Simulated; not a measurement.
# A breaking trace: (CH2)4 chain with thiolate ends, between Au (111) faces with adatoms, part 4 of 6

Aim: conductance and force as the electrodes are drawn apart.

DFT PBE, plane waves, PAW; relaxation of a junction, electrodes held but for their tips (the session's first sound run).

So far, conductance of the junction (G₀): step 3 (transmission between the leads, displacement -1.2 Å) 0.00273; step 5 (displacement -0.6 Å) 0.00461; step 7 (displacement 0 Å) 0.00171.

### 8. Relaxation of the scattering region, displacement 0.5 Å

This step: DFT PBE, plane waves, PAW; relaxation of a junction, electrodes held but for their tips.

The electrodes are moved to a displacement of 0.5 Å, starting from the last relaxed geometry, with the added length put in thirds behind each tip atom and into one gap between the tips; the free atoms then relax.

The cell differs from the one that the last finished run ended in (c 23.879 → 24.379 Å).

File input.yaml:

```yaml
crystal:
  lattice:
    - [8.8246926292, 0.0, 0.0]
    - [4.4123463146, 7.6424079975, 0.0]
    - [0.0, 0.0, 24.3791582704]
  atoms:
    - { symbol: Au, position: [0.833333333, 0.833333333, 0.0] }
    - { symbol: Au, position: [0.833333333, 0.166666667, 0.0] }
    - { symbol: Au, position: [0.833333333, 0.5, 0.0] }
    - { symbol: Au, position: [0.166666667, 0.833333333, 0.0] }
    - { symbol: Au, position: [0.166666667, 0.166666667, 0.0] }
    - { symbol: Au, position: [0.166666667, 0.5, 0.0] }
    - { symbol: Au, position: [0.5, 0.833333333, 0.0] }
    - { symbol: Au, position: [0.5, 0.166666667, 0.0] }
    - { symbol: Au, position: [0.5, 0.5, 0.0] }
    - { symbol: Au, position: [0.944444444, 0.944444444, 0.09851764] }
    - { symbol: Au, position: [0.944444444, 0.277777778, 0.09851764] }
    - { symbol: Au, position: [0.944444444, 0.611111111, 0.09851764] }
    - { symbol: Au, position: [0.277777778, 0.944444444, 0.09851764] }
    - { symbol: Au, position: [0.277777778, 0.277777778, 0.09851764] }
    - { symbol: Au, position: [0.277777778, 0.611111111, 0.09851764] }
    - { symbol: Au, position: [0.611111111, 0.944444444, 0.09851764] }
    - { symbol: Au, position: [0.611111111, 0.277777778, 0.09851764] }
    - { symbol: Au, position: [0.611111111, 0.611111111, 0.09851764] }
    - { symbol: Au, position: [0.055555556, 0.055555556, 0.197035278] }
    - { symbol: Au, position: [0.055555556, 0.388888889, 0.197035278] }
    - { symbol: Au, position: [0.055555556, 0.722222222, 0.197035278] }
    - { symbol: Au, position: [0.388888889, 0.055555556, 0.197035278] }
    - { symbol: Au, position: [0.388888889, 0.388888889, 0.197035278] }
    - { symbol: Au, position: [0.388888889, 0.722222222, 0.197035278] }
    - { symbol: Au, position: [0.722222222, 0.055555556, 0.197035278] }
    - { symbol: Au, position: [0.722222222, 0.388888889, 0.197035278] }
    - { symbol: Au, position: [0.722222222, 0.722222222, 0.197035278] }
    - { symbol: Au, position: [0.49177467, 0.504524951, 0.293038658] }
    - { symbol: S, position: [0.573164539, 0.482344757, 0.382224525] }
    - { symbol: C, position: [0.373210855, 0.585012254, 0.430779827] }
    - { symbol: C, position: [0.42287038, 0.601707565, 0.48956009] }
    - { symbol: C, position: [0.267867762, 0.666840291, 0.529146226] }
    - { symbol: C, position: [0.315059538, 0.684505077, 0.588288781] }
    - { symbol: S, position: [0.477774408, 0.46925092, 0.615686241] }
    - { symbol: H, position: [0.280367548, 0.713334504, 0.406591759] }
    - { symbol: H, position: [0.313010644, 0.502145629, 0.429079474] }
    - { symbol: H, position: [0.528913119, 0.473552139, 0.503587805] }
    - { symbol: H, position: [0.476033126, 0.691097452, 0.490428559] }
    - { symbol: H, position: [0.214214163, 0.577842005, 0.528097796] }
    - { symbol: H, position: [0.161727629, 0.796264328, 0.515881234] }
    - { symbol: H, position: [0.198380543, 0.738389808, 0.614429209] }
    - { symbol: H, position: [0.369676627, 0.772179887, 0.590557252] }
    - { symbol: Au, position: [0.496026354, 0.508913384, 0.706906828] }
    - { symbol: Au, position: [0.277777778, 0.277777778, 0.802964722] }
    - { symbol: Au, position: [0.277777778, 0.611111111, 0.802964722] }
    - { symbol: Au, position: [0.277777778, 0.944444444, 0.802964722] }
    - { symbol: Au, position: [0.611111111, 0.277777778, 0.802964722] }
    - { symbol: Au, position: [0.611111111, 0.611111111, 0.802964722] }
    - { symbol: Au, position: [0.611111111, 0.944444444, 0.802964722] }
    - { symbol: Au, position: [0.944444444, 0.277777778, 0.802964722] }
    - { symbol: Au, position: [0.944444444, 0.611111111, 0.802964722] }
    - { symbol: Au, position: [0.944444444, 0.944444444, 0.802964722] }
    - { symbol: Au, position: [0.388888889, 0.388888889, 0.90148236] }
    - { symbol: Au, position: [0.388888889, 0.722222222, 0.90148236] }
    - { symbol: Au, position: [0.388888889, 0.055555556, 0.90148236] }
    - { symbol: Au, position: [0.722222222, 0.388888889, 0.90148236] }
    - { symbol: Au, position: [0.722222222, 0.722222222, 0.90148236] }
    - { symbol: Au, position: [0.722222222, 0.055555556, 0.90148236] }
    - { symbol: Au, position: [0.055555556, 0.388888889, 0.90148236] }
    - { symbol: Au, position: [0.055555556, 0.722222222, 0.90148236] }
    - { symbol: Au, position: [0.055555556, 0.055555556, 0.90148236] }
kpoints:
  mp_grid: { grid: [2, 2, 1] }
scf:
  occupations: { method: fermi_dirac, width: 0.1 }
hamiltonian:
  xc: pbe
relax:
  constraints:
    - { sites: [0, 1, 2, 3, 4, 5, 6, 7, 8, 9, 10, 11, 12, 13, 14, 15, 16, 17, 18, 19, 20, 21, 22, 23, 24, 25, 26, 43, 44, 45, 46, 47, 48, 49, 50, 51, 52, 53, 54, 55, 56, 57, 58, 59, 60] }
  f_tol: 0.05
  max_steps: 45
```

Run with:

```console
> dft run input.yaml --threads 16 --pin off --max-ram 61440MiB --backend cuda --events-out ev --progress --plain --runs-dir out --max-vram 78GiB
```

Numbers of over 12 decimals in the logs are rounded to 6 here.

Log:

```text
[...]
Crystal: 61 atoms, lattice volume = 1644.177 Å³
Basis set: ecut = 420 eV, 32115 PW (Γ), exchange–correlation on 120×120×360 points (8 copies of the dense FFT grid, shifted against one another)
Bands: 558, of which v1, the nominal top of the filled ones, is band 465 counted from 1 (464 counted from 0)
Symmetry: 1 space group operations
[...]
k-points: 4
[...]
- { symbol: H, position: [0.571396, 0.426124, 0.494527] }
    - { symbol: H, position: [0.528757, 0.641704, 0.483545] }
    - { symbol: H, position: [0.265543, 0.539653, 0.528425] }
    - { symbol: H, position: [0.211855, 0.755315, 0.511705] }
    - { symbol: H, position: [0.248992, 0.733419, 0.608047] }
    - { symbol: H, position: [0.436263, 0.734245, 0.581895] }
[...]
- { symbol: Au, position: [0.722222, 0.055555556, 0.901482] }
    - { symbol: Au, position: [0.055556, 0.388889, 0.901482] }
    - { symbol: Au, position: [0.055556, 0.722222, 0.901482] }
    - { symbol: Au, position: [0.055556, 0.055555556, 0.901482] }
```

Elapsed: 9.9 s, on 1 × NVIDIA GB200 with 16 threads of Arm Neoverse V2, shared host; peak memory 1.7 GiB; 29 s of CPU time.

Relaxation path:

| step | energy less that of the first step (eV) | largest force component (eV/Å) |
| --- | --- | --- |
| 1 | 0.0000 | 1.9802 |
| 2 | -0.2167 | 0.9663 |
| 3 | -0.2992 | 0.4348 |
| 4 | -0.3152 | 0.1323 |
| 5 | -0.3215 | 0.0841 |
| 6 | -0.3256 | 0.1280 |
| 7 | -0.3265 | 0.0743 |
| 8 | -0.3270 | 0.0171 |

The atoms that moved most (Å):

| atom | dx | dy | dz | length |
| --- | --- | --- | --- | --- |
| H42 | 0.420 | -0.290 | -0.211 | 0.552 |
| H38 | 0.247 | -0.377 | -0.168 | 0.481 |
| H37 | 0.166 | -0.362 | -0.221 | 0.456 |
| H41 | 0.425 | -0.038 | -0.156 | 0.454 |
| C33 | 0.356 | -0.199 | -0.111 | 0.423 |
| H40 | 0.262 | -0.313 | -0.102 | 0.420 |
| C32 | 0.286 | -0.297 | -0.080 | 0.420 |
| C31 | 0.209 | -0.327 | -0.151 | 0.416 |

The largest force component on a free atom ends at 0.017 eV/Å, under the limit of 0.05. 

### 9. Transmission between the leads, displacement 0.5 Å

This step: DFT PBE, plane waves, PAW; transmission of a junction between electrodes.

The transmission is computed for this geometry in the same way.

input.yaml, as its differences from that of step 8:

```diff
@@ -33,18 +33,18 @@
     - { symbol: Au, position: [0.722222222, 0.722222222, 0.197035278] }
-    - { symbol: Au, position: [0.49177467, 0.504524951, 0.293038658] }
-    - { symbol: S, position: [0.573164539, 0.482344757, 0.382224525] }
-    - { symbol: C, position: [0.373210855, 0.585012254, 0.430779827] }
-    - { symbol: C, position: [0.42287038, 0.601707565, 0.48956009] }
-    - { symbol: C, position: [0.267867762, 0.666840291, 0.529146226] }
-    - { symbol: C, position: [0.315059538, 0.684505077, 0.588288781] }
-    - { symbol: S, position: [0.477774408, 0.46925092, 0.615686241] }
-    - { symbol: H, position: [0.280367548, 0.713334504, 0.406591759] }
-    - { symbol: H, position: [0.313010644, 0.502145629, 0.429079474] }
-    - { symbol: H, position: [0.528913119, 0.473552139, 0.503587805] }
-    - { symbol: H, position: [0.476033126, 0.691097452, 0.490428559] }
-    - { symbol: H, position: [0.214214163, 0.577842005, 0.528097796] }
-    - { symbol: H, position: [0.161727629, 0.796264328, 0.515881234] }
-    - { symbol: H, position: [0.198380543, 0.738389808, 0.614429209] }
-    - { symbol: H, position: [0.369676627, 0.772179887, 0.590557252] }
-    - { symbol: Au, position: [0.496026354, 0.508913384, 0.706906828] }
+    - { symbol: Au, position: [0.4906037751, 0.5056073242, 0.2877103612] }
+    - { symbol: S, position: [0.5849978485, 0.4687410403, 0.376594376] }
+    - { symbol: C, position: [0.4009967579, 0.5575009583, 0.4253266926] }
+    - { symbol: C, position: [0.4679365392, 0.5589766391, 0.4833810572] }
+    - { symbol: C, position: [0.3196738574, 0.6280258382, 0.5258703393] }
+    - { symbol: C, position: [0.3683983306, 0.6584734739, 0.5837256596] }
+    - { symbol: S, position: [0.5102463886, 0.4521793075, 0.6202997161] }
+    - { symbol: H, position: [0.3031668428, 0.6904236928, 0.4124850448] }
+    - { symbol: H, position: [0.3397405731, 0.4755959341, 0.4236762858] }
+    - { symbol: H, position: [0.5713956476, 0.4261244204, 0.4945273743] }
+    - { symbol: H, position: [0.5287572578, 0.6417038049, 0.4835450709] }
+    - { symbol: H, position: [0.2655426416, 0.539653469, 0.5284254415] }
+    - { symbol: H, position: [0.2118550169, 0.7553150195, 0.5117048804] }
+    - { symbol: H, position: [0.2489924387, 0.7334191857, 0.6080470413] }
+    - { symbol: H, position: [0.4362631509, 0.7342454097, 0.5818953828] }
+    - { symbol: Au, position: [0.4947100187, 0.5107363647, 0.7122184686] }
     - { symbol: Au, position: [0.277777778, 0.277777778, 0.802964722] }
@@ -68,3 +68,3 @@
 kpoints:
-  mp_grid: { grid: [2, 2, 1] }
+  mp_grid: { grid: [4, 4, 1] }
 scf:
@@ -73,6 +73,10 @@
   xc: pbe
-relax:
-  constraints:
-    - { sites: [0, 1, 2, 3, 4, 5, 6, 7, 8, 9, 10, 11, 12, 13, 14, 15, 16, 17, 18, 19, 20, 21, 22, 23, 24, 25, 26, 43, 44, 45, 46, 47, 48, 49, 50, 51, 52, 53, 54, 55, 56, 57, 58, 59, 60] }
-  f_tol: 0.05
-  max_steps: 45
+output:
+  transmission:
+    leads: [[52, 8]]
+    e_range: [-0.42, 0.42]
+    de: 0.035
+    kmesh: [4, 4]
+  write_potential: true
+  write_density: true
+  volumetric_format: npy
```

Log:

```text
[...]
Crystal: 61 atoms, lattice volume = 1644.177 Å³
Basis set: ecut = 420 eV, 32115 PW (Γ)
Bands: 558, of which v1, the nominal top of the filled ones, is band 465 counted from 1 (464 counted from 0)
Symmetry: 1 space group operations
[...]
k-points: 10 of 16 (time reversal used)
[...]
transmission: 290 of 320 steps passed
[...]
SCF converged after 11 iterations
[...]
--- Transmission ---
  basis      : 595 plane waves across, 32 finite elements along
  points     : 10, standing for a mesh of 4 x 4
  on the GPU : 10 of these points
[...]
filled         : 51.8 meV under the level at which it is neutral
    channels       : 7.437500e0 a spin
[...]
junction   : crystal 0 to crystal 0, 0.50 to 22.48 Å
    transmission   : 1.760391e-3 a spin
[...]
resistance     : 3.9996e0 Ω µm² beyond half of each lead's own
```

Run time: 2.4 min. Hardware: 1 × NVIDIA GB200 with 16 threads; peak memory 10 GiB.

The conductance is 0.00218 G₀; the transmission at the nearest energy alone would give 0.00176 G₀, so T(E) varies within the thermal window. The conductance is 1.3 times that of the last run that gave one. This chain holds gauche bonds, so it is not the stretched conformer. The lead's Hamiltonian steps by 38.3 meV, which the program calls too much for a lead. The largest term of the program's error estimate is 401 %, from the steps of its leads' Hamiltonians or their offsets.

### 10. Relaxing the junction, displacement 1 Å

This step: DFT PBE, plane waves, PAW; relaxation of a junction, electrodes held but for their tips.

The electrodes are moved to a displacement of 1.0 Å, starting from the last relaxed geometry, with the added length put in thirds behind each tip atom and into one gap between the tips; the free atoms then relax.

The cell differs from the one that the last finished run ended in (c 24.379 → 24.879 Å).

File input.yaml:

```yaml
crystal:
  lattice:
    - [8.8246926292, 0.0, 0.0]
    - [4.4123463146, 7.6424079975, 0.0]
    - [0.0, 0.0, 24.8791582704]
  atoms:
    - { symbol: Au, position: [0.833333333, 0.833333333, 0.0] }
    - { symbol: Au, position: [0.833333333, 0.166666667, 0.0] }
    - { symbol: Au, position: [0.833333333, 0.5, 0.0] }
    - { symbol: Au, position: [0.166666667, 0.833333333, 0.0] }
    - { symbol: Au, position: [0.166666667, 0.166666667, 0.0] }
    - { symbol: Au, position: [0.166666667, 0.5, 0.0] }
    - { symbol: Au, position: [0.5, 0.833333333, 0.0] }
    - { symbol: Au, position: [0.5, 0.166666667, 0.0] }
    - { symbol: Au, position: [0.5, 0.5, 0.0] }
    - { symbol: Au, position: [0.944444444, 0.944444444, 0.096537717] }
    - { symbol: Au, position: [0.944444444, 0.277777778, 0.096537717] }
    - { symbol: Au, position: [0.944444444, 0.611111111, 0.096537717] }
    - { symbol: Au, position: [0.277777778, 0.944444444, 0.096537717] }
    - { symbol: Au, position: [0.277777778, 0.277777778, 0.096537717] }
    - { symbol: Au, position: [0.277777778, 0.611111111, 0.096537717] }
    - { symbol: Au, position: [0.611111111, 0.944444444, 0.096537717] }
    - { symbol: Au, position: [0.611111111, 0.277777778, 0.096537717] }
    - { symbol: Au, position: [0.611111111, 0.611111111, 0.096537717] }
    - { symbol: Au, position: [0.055555556, 0.055555556, 0.193075432] }
    - { symbol: Au, position: [0.055555556, 0.388888889, 0.193075432] }
    - { symbol: Au, position: [0.055555556, 0.722222222, 0.193075432] }
    - { symbol: Au, position: [0.388888889, 0.055555556, 0.193075432] }
    - { symbol: Au, position: [0.388888889, 0.388888889, 0.193075432] }
    - { symbol: Au, position: [0.388888889, 0.722222222, 0.193075432] }
    - { symbol: Au, position: [0.722222222, 0.055555556, 0.193075432] }
    - { symbol: Au, position: [0.722222222, 0.388888889, 0.193075432] }
    - { symbol: Au, position: [0.722222222, 0.722222222, 0.193075432] }
    - { symbol: Au, position: [0.490603775, 0.505607324, 0.288627253] }
    - { symbol: S, position: [0.584997849, 0.46874104, 0.375724953] }
    - { symbol: C, position: [0.400996758, 0.557500958, 0.430176937] }
    - { symbol: C, position: [0.467936539, 0.558976639, 0.487064574] }
    - { symbol: C, position: [0.319673857, 0.628025838, 0.528699943] }
    - { symbol: C, position: [0.368398331, 0.658473474, 0.585392537] }
    - { symbol: S, position: [0.510246389, 0.452179308, 0.621231559] }
    - { symbol: H, position: [0.303166843, 0.690423693, 0.410894322] }
    - { symbol: H, position: [0.339740573, 0.475595934, 0.428559698] }
    - { symbol: H, position: [0.571395648, 0.42612442, 0.497986882] }
    - { symbol: H, position: [0.528757258, 0.641703805, 0.487225292] }
    - { symbol: H, position: [0.265542642, 0.539653469, 0.531203695] }
    - { symbol: H, position: [0.211855017, 0.755315019, 0.51481917] }
    - { symbol: H, position: [0.248992439, 0.733419186, 0.609225128] }
    - { symbol: H, position: [0.436263151, 0.73424541, 0.583599043] }
    - { symbol: Au, position: [0.494710019, 0.510736365, 0.711303008] }
    - { symbol: Au, position: [0.277777778, 0.277777778, 0.806924568] }
    - { symbol: Au, position: [0.277777778, 0.611111111, 0.806924568] }
    - { symbol: Au, position: [0.277777778, 0.944444444, 0.806924568] }
    - { symbol: Au, position: [0.611111111, 0.277777778, 0.806924568] }
    - { symbol: Au, position: [0.611111111, 0.611111111, 0.806924568] }
    - { symbol: Au, position: [0.611111111, 0.944444444, 0.806924568] }
    - { symbol: Au, position: [0.944444444, 0.277777778, 0.806924568] }
    - { symbol: Au, position: [0.944444444, 0.611111111, 0.806924568] }
    - { symbol: Au, position: [0.944444444, 0.944444444, 0.806924568] }
    - { symbol: Au, position: [0.388888889, 0.388888889, 0.903462283] }
    - { symbol: Au, position: [0.388888889, 0.722222222, 0.903462283] }
    - { symbol: Au, position: [0.388888889, 0.055555556, 0.903462283] }
    - { symbol: Au, position: [0.722222222, 0.388888889, 0.903462283] }
    - { symbol: Au, position: [0.722222222, 0.722222222, 0.903462283] }
    - { symbol: Au, position: [0.722222222, 0.055555556, 0.903462283] }
    - { symbol: Au, position: [0.055555556, 0.388888889, 0.903462283] }
    - { symbol: Au, position: [0.055555556, 0.722222222, 0.903462283] }
    - { symbol: Au, position: [0.055555556, 0.055555556, 0.903462283] }
kpoints:
  mp_grid: { grid: [2, 2, 1] }
scf:
  occupations: { method: fermi_dirac, width: 0.1 }
hamiltonian:
  xc: pbe
relax:
  constraints:
    - { sites: [0, 1, 2, 3, 4, 5, 6, 7, 8, 9, 10, 11, 12, 13, 14, 15, 16, 17, 18, 19, 20, 21, 22, 23, 24, 25, 26, 43, 44, 45, 46, 47, 48, 49, 50, 51, 52, 53, 54, 55, 56, 57, 58, 59, 60] }
  f_tol: 0.05
  max_steps: 45
```

Log:

```text
[...]
Crystal: 61 atoms, lattice volume = 1677.898 Å³
Basis set: ecut = 420 eV, 32753 PW (Γ), exchange–correlation on 120×120×360 points (8 copies of the dense FFT grid, shifted against one another)
Bands: 558, of which v1, the nominal top of the filled ones, is band 465 counted from 1 (464 counted from 0)
Symmetry: 1 space group operations
[...]
k-points: 4
[...]
- { symbol: H, position: [0.555097, 0.620410, 0.479923] }
    - { symbol: H, position: [0.309105, 0.505122, 0.530075] }
    - { symbol: H, position: [0.243086, 0.722803, 0.512839] }
    - { symbol: H, position: [0.292636, 0.732986, 0.602387] }
    - { symbol: H, position: [0.499539, 0.686694, 0.577320] }
[...]
- { symbol: Au, position: [0.722222222, 0.055555556, 0.903462283] }
    - { symbol: Au, position: [0.055556, 0.388889, 0.903462283] }
    - { symbol: Au, position: [0.055556, 0.722222, 0.903462283] }
    - { symbol: Au, position: [0.055556, 0.055555556, 0.903462283] }
[key lines of the parts left out:]
SCF converged after 7 iterations
```

Wall time 8.3 s (1 × NVIDIA GB200 with 16 threads); peak memory 1.6 GiB.

The largest force component on a free atom ends at 0.042 eV/Å, under the limit of 0.05. 

[end of part 4 of 6]

[Logs are printed without paths, hosts, clocks, repeated set-up lines and the standing remarks that a program may print on its own settings, such as how far it seeks lower states.]

[Hosts, paths, dates, database ids (printed as entryN), source tags and the programs' standing remarks are cut or masked in the printed files.]
